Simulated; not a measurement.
Entries from a set of simulations; values are calculated unless marked as measured.

```
! title: 1T-VSe2 bilayer (AB) in a perpendicular field
! method: plane-wave DFT, PBE-D3(BJ), built-in PAW (and 2 further levels or steps)
! program: unnamed code
! settings of one run: cutoff 420 eV, 18×18×1 k-mesh, smearing width 0.05 eV, collinear spin, 2 layers, stack 1T-VSe2 bilayer (AB), starting moments -0.01 0.18 -0.01 -0.01 0.18 -0.01 μB
! cost: 10 runs, 17 min in all on 4 threads of Intel Xeon Platinum 8375C at 2.90GHz (Ice Lake), shared host (the runs of this entry)
! notes: The run is spin-polarised, with a total moment of 0.00 μB a cell (absolute 1.13). The program’s warnings: seeded moment not kept, stability check not made and xc potential rough in thin density. There is no gap over 0.03 eV, with or without the field. Spin-orbit coupling is left out.
! gap without field: none
! work function, upper face: 4.97 eV
! equivalent conductor thickness, atoms held: 11.7 Å
! equivalent conductor thickness, atoms relaxed: 11.7 Å
CELL_PARAMETERS angstrom
3.27528 0.00000 0.00000
-1.63764 2.83647 0.00000
0.00000 0.00000 27.37480
ATOMIC_POSITIONS crystal
Se 0.66667 0.33333 0.32877
V 0.00000 0.00000 0.38711
Se 0.33333 0.66667 0.44485
Se 0.00000 0.00000 0.55515
V 0.33333 0.66667 0.61289
Se 0.66667 0.33333 0.67123
```

[Logs are printed without paths, hosts, clocks, repeated set-up lines and the standing remarks that a program may print on its own settings, such as how far it seeks lower states.]

[Hosts, paths, dates, database ids (printed as entryN), source tags and the programs' standing remarks are cut or masked in the printed files.]

[Maps of the electrostatic potential energy from the program leave out the sawtooth potential of an applied field or a dipole correction, so their vacuum need not be flat; planar profiles and work functions include it.]
